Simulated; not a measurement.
# Simulated STM of Ag(100)-p(2x2)-La, bridge site

Aim: Tersoff-Hamann images and vacuum spectra of Ag(100)-p(2x2)-La, bridge site.

Main program and level: unnamed code; plane-wave DFT, LDA, built-in PAW, in the first sound run; inputs show where later runs differ.

Most raw output is cut from this account.

### Step 1. Starting point

The cell holds 17 atoms: 16 Ag and 1 La. Cell: a = 5.784 Å, b = 5.784 Å, c = 26.421 Å, α = 90.0°, β = 90.0°, γ = 90.0°. Vacuum lies along c.

### Step 2. Relaxation

The structure is relaxed first, because levels and dipoles at a surface follow the positions of the outer atoms.

Contents of input.yaml:

```yaml
crystal:
  lattice:
    - [5.7841334701, 0.0, 0.0]
    - [0.0, 5.7841334701, 0.0]
    - [0.0, 0.0, 26.4205750638]
  atoms:
    - { symbol: Ag, position: [0.25, 0.25, 0.3217189626] }
    - { symbol: Ag, position: [0.25, 0.75, 0.3217189626] }
    - { symbol: Ag, position: [0.75, 0.25, 0.3217189626] }
    - { symbol: Ag, position: [0.75, 0.75, 0.3217189626] }
    - { symbol: Ag, position: [0.0, 0.0, 0.39912076] }
    - { symbol: Ag, position: [0.0, 0.5, 0.39912076] }
    - { symbol: Ag, position: [0.5, 0.0, 0.39912076] }
    - { symbol: Ag, position: [0.5, 0.5, 0.39912076] }
    - { symbol: Ag, position: [0.25, 0.25, 0.4765225575] }
    - { symbol: Ag, position: [0.25, 0.75, 0.4765225575] }
    - { symbol: Ag, position: [0.75, 0.25, 0.4765225575] }
    - { symbol: Ag, position: [0.75, 0.75, 0.4765225575] }
    - { symbol: Ag, position: [0.0, 0.0, 0.553924355] }
    - { symbol: Ag, position: [0.0, 0.5, 0.553924355] }
    - { symbol: Ag, position: [0.5, 0.0, 0.553924355] }
    - { symbol: Ag, position: [0.5, 0.5, 0.553924355] }
    - { symbol: La, position: [0.25, 0.0, 0.6782810374] }
kpoints:
  mp_grid: { grid: [5, 5, 1] }
hamiltonian:
  xc: lda
scf:
  occupations: { method: fermi_dirac, width: 0.1 }
  convergence: { dr2_threshold: 1.0e-08 }
efield:
  axis: 3
  dipole_correction: true
  ramp_position: 0.97
  ramp_width: 0.06
relax:
  f_tol: 0.015
  max_steps: 90
  constraints: [{ sites: [0, 1, 2, 3, 4, 5, 6, 7] }]
output:
  write_potential: true
  write_density: true
  volumetric_format: npy
```

The run is started by

```
> dft run input.yaml --threads 4 --pin off --max-ram 12288MiB --backend cpu --events-out ev --progress --plain --runs-dir out
```

The job ended after 9 min (4 threads of Arm Neoverse V2, shared host; peak memory 3.4 GiB; 36 min of CPU time).

Relaxation path:

```tsv
step	energy less that of the first step (eV)	largest force component (eV/Å)
1	0.0000	1.7252
2	-0.3292	1.8058
3	-0.6762	1.8234
4	-1.0228	1.6865
5	-1.3214	1.5219
6	-1.5771	1.2392
7	-1.7703	0.7820
8	-1.8717	0.1514
9	-1.8828	0.0219
10	-1.8829	0.0029
```

The run keeps the 4 symmetry operations that it works with, so distortions that break them were not tested.

The atoms that moved most (Å):

```tsv
atom	dx	dy	dz	length
La17	0.000	0.000	-1.466	1.466
Ag15	0.115	0.000	-0.395	0.411
Ag13	-0.115	0.000	-0.395	0.411
Ag11	0.000	0.080	-0.145	0.166
Ag12	0.000	-0.080	-0.145	0.166
Ag9	0.000	0.037	-0.083	0.091
Ag10	0.000	-0.037	-0.083	0.091
Ag14	0.031	0.000	-0.034	0.046
```

Final coordinates:

```cif
data_structure
_symmetry_space_group_name_H-M 'P 1'
_symmetry_Int_Tables_number 1
_cell_length_a 5.7841
_cell_length_b 5.7841
_cell_length_c 26.4206
_cell_angle_alpha 90.000
_cell_angle_beta 90.000
_cell_angle_gamma 90.000
_cell_volume 883.93
loop_
_atom_site_label
_atom_site_type_symbol
_atom_site_fract_x
_atom_site_fract_y
_atom_site_fract_z
_atom_site_occupancy
Ag1 Ag 0.25000 0.25000 0.32172 1
Ag2 Ag 0.25000 0.75000 0.32172 1
Ag3 Ag 0.75000 0.25000 0.32172 1
Ag4 Ag 0.75000 0.75000 0.32172 1
Ag5 Ag 0.00000 0.00000 0.39912 1
Ag6 Ag 0.00000 0.50000 0.39912 1
Ag7 Ag 0.50000 0.00000 0.39912 1
Ag8 Ag 0.50000 0.50000 0.39912 1
Ag9 Ag 0.25000 0.25639 0.47338 1
Ag10 Ag 0.25000 0.74361 0.47338 1
Ag11 Ag 0.75000 0.26376 0.47103 1
Ag12 Ag 0.75000 0.73624 0.47103 1
Ag13 Ag 0.98018 0.00000 0.53899 1
Ag14 Ag 0.00537 0.50000 0.55265 1
Ag15 Ag 0.51982 0.00000 0.53899 1
Ag16 Ag 0.49463 0.50000 0.55265 1
La17 La 0.25000 0.00000 0.62281 1
```

This step gave:

* energy at zero smearing: -125400.1912 eV
* work function, upper face: 2.513 eV
* work function, lower face: 4.681 eV
* dipole along the normal: 0.4009 e·Å
* step between the vacuum levels: -2.168 eV

The relaxation took 10 steps and lowered the energy by 1.9 eV; the largest force on the free atoms ends at 0.0029 eV/Å.

The work function of the upper face is 2.51 eV.

### Step 3. Band densities for the images

This step: plane-wave DFT, LDA, built-in PAW; Tersoff-Hamann images.

In the Tersoff-Hamann model the current follows the density of the states between the Fermi level and the bias, at the tip's place. That density is a faint tail, so the mesh is dense, empty bands are added and converged tightly, and narrow windows give the spectrum.

Contents of input.yaml:

```yaml
crystal:
  lattice:
    - [5.7841334701, 0.0, 0.0]
    - [0.0, 5.7841334701, 0.0]
    - [0.0, 0.0, 26.4205750638]
  atoms:
    - { symbol: Ag, position: [0.25, 0.25, 0.3217189626] }
    - { symbol: Ag, position: [0.25, 0.75, 0.3217189626] }
    - { symbol: Ag, position: [0.75, 0.25, 0.3217189626] }
    - { symbol: Ag, position: [0.75, 0.75, 0.3217189626] }
    - { symbol: Ag, position: [0.0, 0.0, 0.39912076] }
    - { symbol: Ag, position: [0.0, 0.5, 0.39912076] }
    - { symbol: Ag, position: [0.5, 0.0, 0.39912076] }
    - { symbol: Ag, position: [0.5, 0.5, 0.39912076] }
    - { symbol: Ag, position: [0.25, 0.2563932403, 0.4733844807] }
    - { symbol: Ag, position: [0.25, 0.7436067597, 0.4733844807] }
    - { symbol: Ag, position: [0.75, 0.2637641009, 0.4710306154] }
    - { symbol: Ag, position: [0.75, 0.7362358991, 0.4710306154] }
    - { symbol: Ag, position: [-0.0198171712, 0.0, 0.5389857904] }
    - { symbol: Ag, position: [0.0053669098, 0.5, 0.5526486869] }
    - { symbol: Ag, position: [0.5198171712, 0.0, 0.5389857904] }
    - { symbol: Ag, position: [0.4946330902, 0.5, 0.5526486869] }
    - { symbol: La, position: [0.25, 0.0, 0.6228107301] }
kpoints:
  mp_grid: { grid: [10, 10, 1] }
hamiltonian:
  xc: lda
scf:
  occupations: { method: fermi_dirac, width: 0.05 }
  convergence: { dr2_threshold: 1.0e-09 }
  n_extra_bands: 33
efield:
  axis: 3
  dipole_correction: true
  ramp_position: 0.97
  ramp_width: 0.06
output:
  band_densities:
    - { e_range: [-0.3, 0] }
    - { e_range: [-1.0, 0] }
    - { e_range: [-2.0, 0] }
    - { e_range: [0, 0.3] }
    - { e_range: [0, 1.0] }
    - { e_range: [0, 2.0] }
    - { e_range: [-2.0, -1.8] }
    - { e_range: [-1.8, -1.6] }
    - { e_range: [-1.6, -1.4] }
    - { e_range: [-1.4, -1.2] }
    - { e_range: [-1.2, -1.0] }
    - { e_range: [-1.0, -0.8] }
    - { e_range: [-0.8, -0.6] }
    - { e_range: [-0.6, -0.4] }
    - { e_range: [-0.4, -0.2] }
    - { e_range: [-0.2, 0.0] }
    - { e_range: [0.0, 0.2] }
    - { e_range: [0.2, 0.4] }
    - { e_range: [0.4, 0.6] }
    - { e_range: [0.6, 0.8] }
    - { e_range: [0.8, 1.0] }
    - { e_range: [1.0, 1.2] }
    - { e_range: [1.2, 1.4] }
    - { e_range: [1.4, 1.6] }
    - { e_range: [1.6, 1.8] }
    - { e_range: [1.8, 2.0] }
  band_residual_tolerance: 0.0001
  dos: { projected: true, e_range: [-5, 4] }
  write_potential: true
  write_density: true
  volumetric_format: npy
```

Run time: 9.5 min. Hardware: 4 threads; peak memory 7.4 GiB.

Numbers from this step:

```
energy at zero smearing        : -125400.2574 eV
work function, upper face      : 2.474 eV
work function, lower face      : 4.696 eV
dipole along the normal        : 0.4108 e·Å
decay constant at -0.3 V       : 0.7709 Å⁻¹
decay constant at -1 V         : 0.8006 Å⁻¹
decay constant at -2 V         : 0.8164 Å⁻¹
decay constant at +0.3 V       : 0.7051 Å⁻¹
decay constant at +1 V         : 0.6659 Å⁻¹
step between the vacuum levels : -2.222 eV
```

Tip height over the top atom over a1 and a2. Constant current at the density 7.306e-05 e/Å^3, sample bias +0.3 V.

Ten even steps from '0' (4.61 Å) to '9' (5.27 Å):
```
88999999988776666677
78899999887766666667
77888988877665555566
67778887776655444556
56677777665544333445
45566666554433222334
34455555443322111223
23344444332211000112
22333333322110000011
22333333322100000001
22333333322110000011
23344444332211000112
34455555443322111223
45566666554433222334
56677777665544333445
67778887776655444556
77888988877665555566
78899999887766666667
88999999988776666677
88999999988776666677
```
Columns: a1 from 0 to 0.95; rows upwards: a2 from 0 to 0.95.

Tip height over the top atom over a1 and a2. Constant current at the density 2.993e-04 e/Å^3, sample bias -0.3 V.

Ten even steps from '_' (2.17 Å) to '@' (3.53 Å):
```
##%%@@@@@@@@@@@@@@%%####**++======++**##
##%%%%@@@@@@@@@@%%%%##**++++======++++**
####%%%%@@@@@@%%%%####**++====--====++**
**####%%%%%%%%%%####**++==----------==++
++****##########****++==----::::::----==
==++++**********++++==----::......::----
--==++++++++++++++==----::..........::--
----====++++++====----::....______....::
::--==============--::::..__________..::
::----==========----::::..__________..::
::--==============--::::..__________..::
----====++++++====----::....______....::
--==++++++++++++++==----::..........::--
==++++**********++++==----::......::----
++****##########****++==----::::::----==
**####%%%%%%%%%%####**++==----------==++
####%%%%@@@@@@%%%%####**++====--====++**
##%%%%@@@@@@@@@@%%%%##**++++======++++**
##%%@@@@@@@@@@@@@@%%####**++======++**##
%%%%@@@@@@@@@@@@@@%%%%##**++======++**##
```
Columns: a1 from 0 to 0.95; rows upwards: a2 from 0 to 0.95.

Tip height over the top atom over a1 and a2. Constant current at the density 1.013e-03 e/Å^3, sample bias -2 V.

Values in Å, 12 rows by 16 columns, each cell a mean:
```
3.22 3.33 3.41 3.45 3.47 3.45 3.39 3.31 3.18 3.04 2.90 2.79 2.75 2.81 2.92 3.06
3.13 3.24 3.32 3.37 3.38 3.36 3.31 3.22 3.09 2.95 2.81 2.70 2.66 2.72 2.83 2.97
2.99 3.10 3.19 3.24 3.25 3.23 3.17 3.09 2.95 2.81 2.67 2.57 2.53 2.58 2.70 2.84
2.81 2.92 3.01 3.06 3.07 3.05 2.99 2.91 2.77 2.63 2.50 2.39 2.36 2.41 2.52 2.66
2.68 2.79 2.87 2.92 2.94 2.92 2.86 2.78 2.64 2.51 2.37 2.27 2.24 2.29 2.40 2.53
2.62 2.72 2.81 2.86 2.87 2.85 2.79 2.71 2.57 2.44 2.31 2.21 2.18 2.23 2.33 2.46
2.65 2.76 2.84 2.89 2.90 2.88 2.83 2.74 2.60 2.47 2.34 2.24 2.20 2.25 2.36 2.49
2.76 2.87 2.95 3.00 3.02 3.00 2.94 2.85 2.72 2.58 2.45 2.34 2.31 2.36 2.47 2.60
2.91 3.02 3.11 3.16 3.17 3.15 3.09 3.01 2.87 2.73 2.60 2.49 2.45 2.51 2.62 2.76
3.08 3.19 3.28 3.33 3.34 3.32 3.26 3.18 3.04 2.90 2.77 2.66 2.62 2.67 2.79 2.93
3.19 3.30 3.38 3.43 3.44 3.42 3.37 3.28 3.15 3.01 2.87 2.76 2.72 2.78 2.89 3.03
3.24 3.35 3.43 3.48 3.49 3.47 3.42 3.33 3.20 3.06 2.92 2.81 2.77 2.83 2.95 3.09
```
Columns: a1 from 0 to 0.95; rows upwards: a2 from 0 to 0.95.

Tip height over the top atom over a1 and a2. Constant current at the density 3.877e-05 e/Å^3, sample bias -2 V.

Ten even steps from '_' (4.69 Å) to '@' (5.24 Å):
```
##%%@@@@@@@@@@@@@@%%##****++======++****
##%%%%@@@@@@@@@@%%%%##**++++======++++**
**##%%%%%%@@%%%%%%##****++====--====++**
****##%%%%%%%%%%##****++==----------==++
++****##########****++==----::::::----==
==++++**********++++==----::::..::::----
--==++++++**++++++==----::..........::--
----====++++++====----::....______....::
::--==============--::::..__________..::
::----==========----::....__________....
::--==============--::::..__________..::
----====++++++====----::....______....::
--==++++++**++++++==----::..........::--
==++++**********++++==----::::..::::----
++****##########****++==----::::::----==
****##%%%%%%%%%%##****++==----------==++
**##%%%%%%@@%%%%%%##****++====--====++**
##%%%%@@@@@@@@@@%%%%##**++++======++++**
##%%@@@@@@@@@@@@@@%%##****++======++****
##%%@@@@@@@@@@@@@@%%##****++======++****
```
Columns: a1 from 0 to 0.95; rows upwards: a2 from 0 to 0.95.

Density over a1 and a2. Constant height 5 Å over the top atom, sample bias -0.3 V.

Values in units of 1e-5 e/Å³, 12 rows by 16 columns, each cell a mean:
```
1.7 1.8 2.0 2.1 2.1 2.0 2.0 1.8 1.6 1.5 1.4 1.3 1.3 1.3 1.4 1.5
1.6 1.7 1.8 1.9 1.9 1.9 1.8 1.7 1.5 1.4 1.3 1.2 1.2 1.2 1.3 1.4
1.4 1.5 1.6 1.7 1.7 1.7 1.6 1.5 1.4 1.3 1.2 1.1 1.1 1.1 1.2 1.3
1.2 1.3 1.4 1.5 1.5 1.4 1.4 1.3 1.2 1.1 1.1 1.0 1.0 1.0 1.1 1.1
1.1 1.2 1.3 1.3 1.3 1.3 1.3 1.2 1.1 1.0 1.0 0.9 0.9 0.9 1.0 1.0
1.1 1.1 1.2 1.2 1.3 1.2 1.2 1.1 1.1 1.0 0.9 0.9 0.9 0.9 0.9 1.0
1.1 1.2 1.2 1.3 1.3 1.3 1.2 1.2 1.1 1.0 1.0 0.9 0.9 0.9 1.0 1.0
1.2 1.3 1.3 1.4 1.4 1.4 1.3 1.3 1.2 1.1 1.0 1.0 1.0 1.0 1.0 1.1
1.3 1.4 1.5 1.6 1.6 1.6 1.5 1.4 1.3 1.2 1.1 1.1 1.1 1.1 1.1 1.2
1.5 1.6 1.7 1.8 1.9 1.8 1.7 1.6 1.5 1.3 1.3 1.2 1.2 1.2 1.3 1.4
1.6 1.8 1.9 2.0 2.0 2.0 1.9 1.8 1.6 1.5 1.3 1.3 1.2 1.3 1.4 1.5
1.7 1.9 2.0 2.1 2.1 2.1 2.0 1.9 1.7 1.5 1.4 1.3 1.3 1.3 1.4 1.5
```
Columns: a1 from 0 to 0.95; rows upwards: a2 from 0 to 0.95.

Local density of states 4 A over the top atom against energy, zero at the Fermi level; values in e/(Å³ eV):

```tsv
energy (eV)	mean over the cell	over La (atom 17)
-1.90	1.1e-5	3.0e-5
-1.70	1.2e-5	3.2e-5
-1.50	1.9e-5	5.3e-5
-1.30	1.3e-5	4.4e-5
-1.10	4.2e-5	8.2e-5
-0.90	1.0e-4	2.0e-4
-0.70	2.1e-4	3.7e-4
-0.50	9.4e-5	1.6e-4
-0.30	2.6e-4	5.1e-4
-0.10	2.8e-4	5.4e-4
0.10	0.00130	0.00251
0.30	0.00151	0.00262
0.50	9.0e-4	0.00155
0.70	0.00150	0.00227
0.90	0.00327	0.00600
1.10	0.00290	0.00677
1.30	0.00330	0.00771
1.50	0.00186	0.00507
1.70	0.00185	0.00321
1.90	0.00204	0.00301
```

States from -0.3 to 0 eV. The planar mean of the window's density by height over the top atom:

```tsv
height over the top atom (Å)	planar mean of the window's density (e/Å³)
1.50	0.00188
1.75	0.00144
2.00	0.00108
2.25	8.0e-4
2.50	5.9e-4
2.75	4.2e-4
3.00	3.0e-4
3.25	2.1e-4
3.50	1.5e-4
3.75	1.0e-4
4.00	6.8e-5
4.25	4.6e-5
4.50	3.1e-5
4.75	2.1e-5
5.00	1.4e-5
5.25	9.1e-6
5.50	6.0e-6
5.75	3.9e-6
6.00	2.5e-6
6.25	1.7e-6
6.50	1.1e-6
6.75	7.0e-7
7.00	4.5e-7
7.25	2.9e-7
```

Projected DOS per atom over height of the atomic layer and energy from the Fermi level. Layers: Ag4 Ag4 Ag4 Ag4 La from below.

Ten even steps from '0' (0 states/eV) to '9' (37 states/eV), each cell a mean:
```
00000
00000
00000
00000
00000
00000
00000
00001
00009
00001
00000
00000
00000
00000
00000
00000
00000
11000
10000
10000
00000
00000
```
Columns: height of the atomic layer (Å) from 8.5 to 16.5; rows upwards: energy from the Fermi level (eV) from -4.97 to 3.92.

Band density in the ca plane at fractional y = 0.000, with atoms of Ag and La within 0.2 Å of it.

Ten steps, logarithmic in the rise over the least value, from '0' (0.00 × 1e-2 Å⁻³) to '9' (3.41 × 1e-2 Å⁻³), each cell a mean:
```
34444436887555554689866766554432211000000000
44554434554555554467666665544332110000000000
44554433334555555556666555443322110000000000
44554433344555555555555554433322110000000000
44554433334555555556666555443322110000000000
44554434555555554467666665544332110000000000
34444446886555554689866766554432211000000000
34444446886555555689767877765543211000000000
44444456775555555677678888876543221000000000
44544445445555455566678888887654321000000000
45554444445554445556778899987654321000000000
45554444445554445556778899987654321000000000
44544445445555455566678888887654321000000000
44444456675555555677678888876543221000000000
34444446896555555689867777765543211000000000
```
Columns run along c (16.0 Å, from fractional 0.28 to 0.89 of the cell), rows up along a (5.8 Å). Atoms in or near the plane, at fractional coordinates: Ag at (0.40, 0.00), Ag at (0.40, 0.50), Ag at (0.54, 0.98), Ag at (0.54, 0.52), La at (0.62, 0.25).

Band density in the ca plane at fractional y = 0.000, with atoms of Ag and La within 0.2 Å of it.

Ten steps, logarithmic in the rise over the least value, from '0' (0.00 Å⁻³) to '9' (0.11 Å⁻³), each cell a mean:
```
44444447897555554689756665544332110000000000
45555445665555554467656555443322110000000000
45555444445555555556655544433221110000000000
45555444445555555556655544433221100000000000
45555444445555555556655554433221110000000000
45555445665555554467656555443322110000000000
44444447897555554689756665544332110000000000
34444447997555555689767766655433211000000000
44444456776554455677677777766543211000000000
44554445555544455666678878876543221000000000
45554444555444455566777788887654321000000000
45554444555444455566777788887654321000000000
44554445555544455666678878876543221000000000
44444456776554455677577777766543211000000000
34444447997555555689767766655433211000000000
```
Columns run along c (16.0 Å, from fractional 0.28 to 0.89 of the cell), rows up along a (5.8 Å). Atoms in or near the plane, at fractional coordinates: Ag at (0.40, 0.00), Ag at (0.40, 0.50), Ag at (0.54, 0.98), Ag at (0.54, 0.52), La at (0.62, 0.25).

(Continued in part 2 of 2.)

[Logs are printed without paths, hosts, clocks, repeated set-up lines and the standing remarks that a program may print on its own settings, such as how far it seeks lower states.]

[Hosts, paths, dates, database ids (printed as entryN), source tags and the programs' standing remarks are cut or masked in the printed files.]
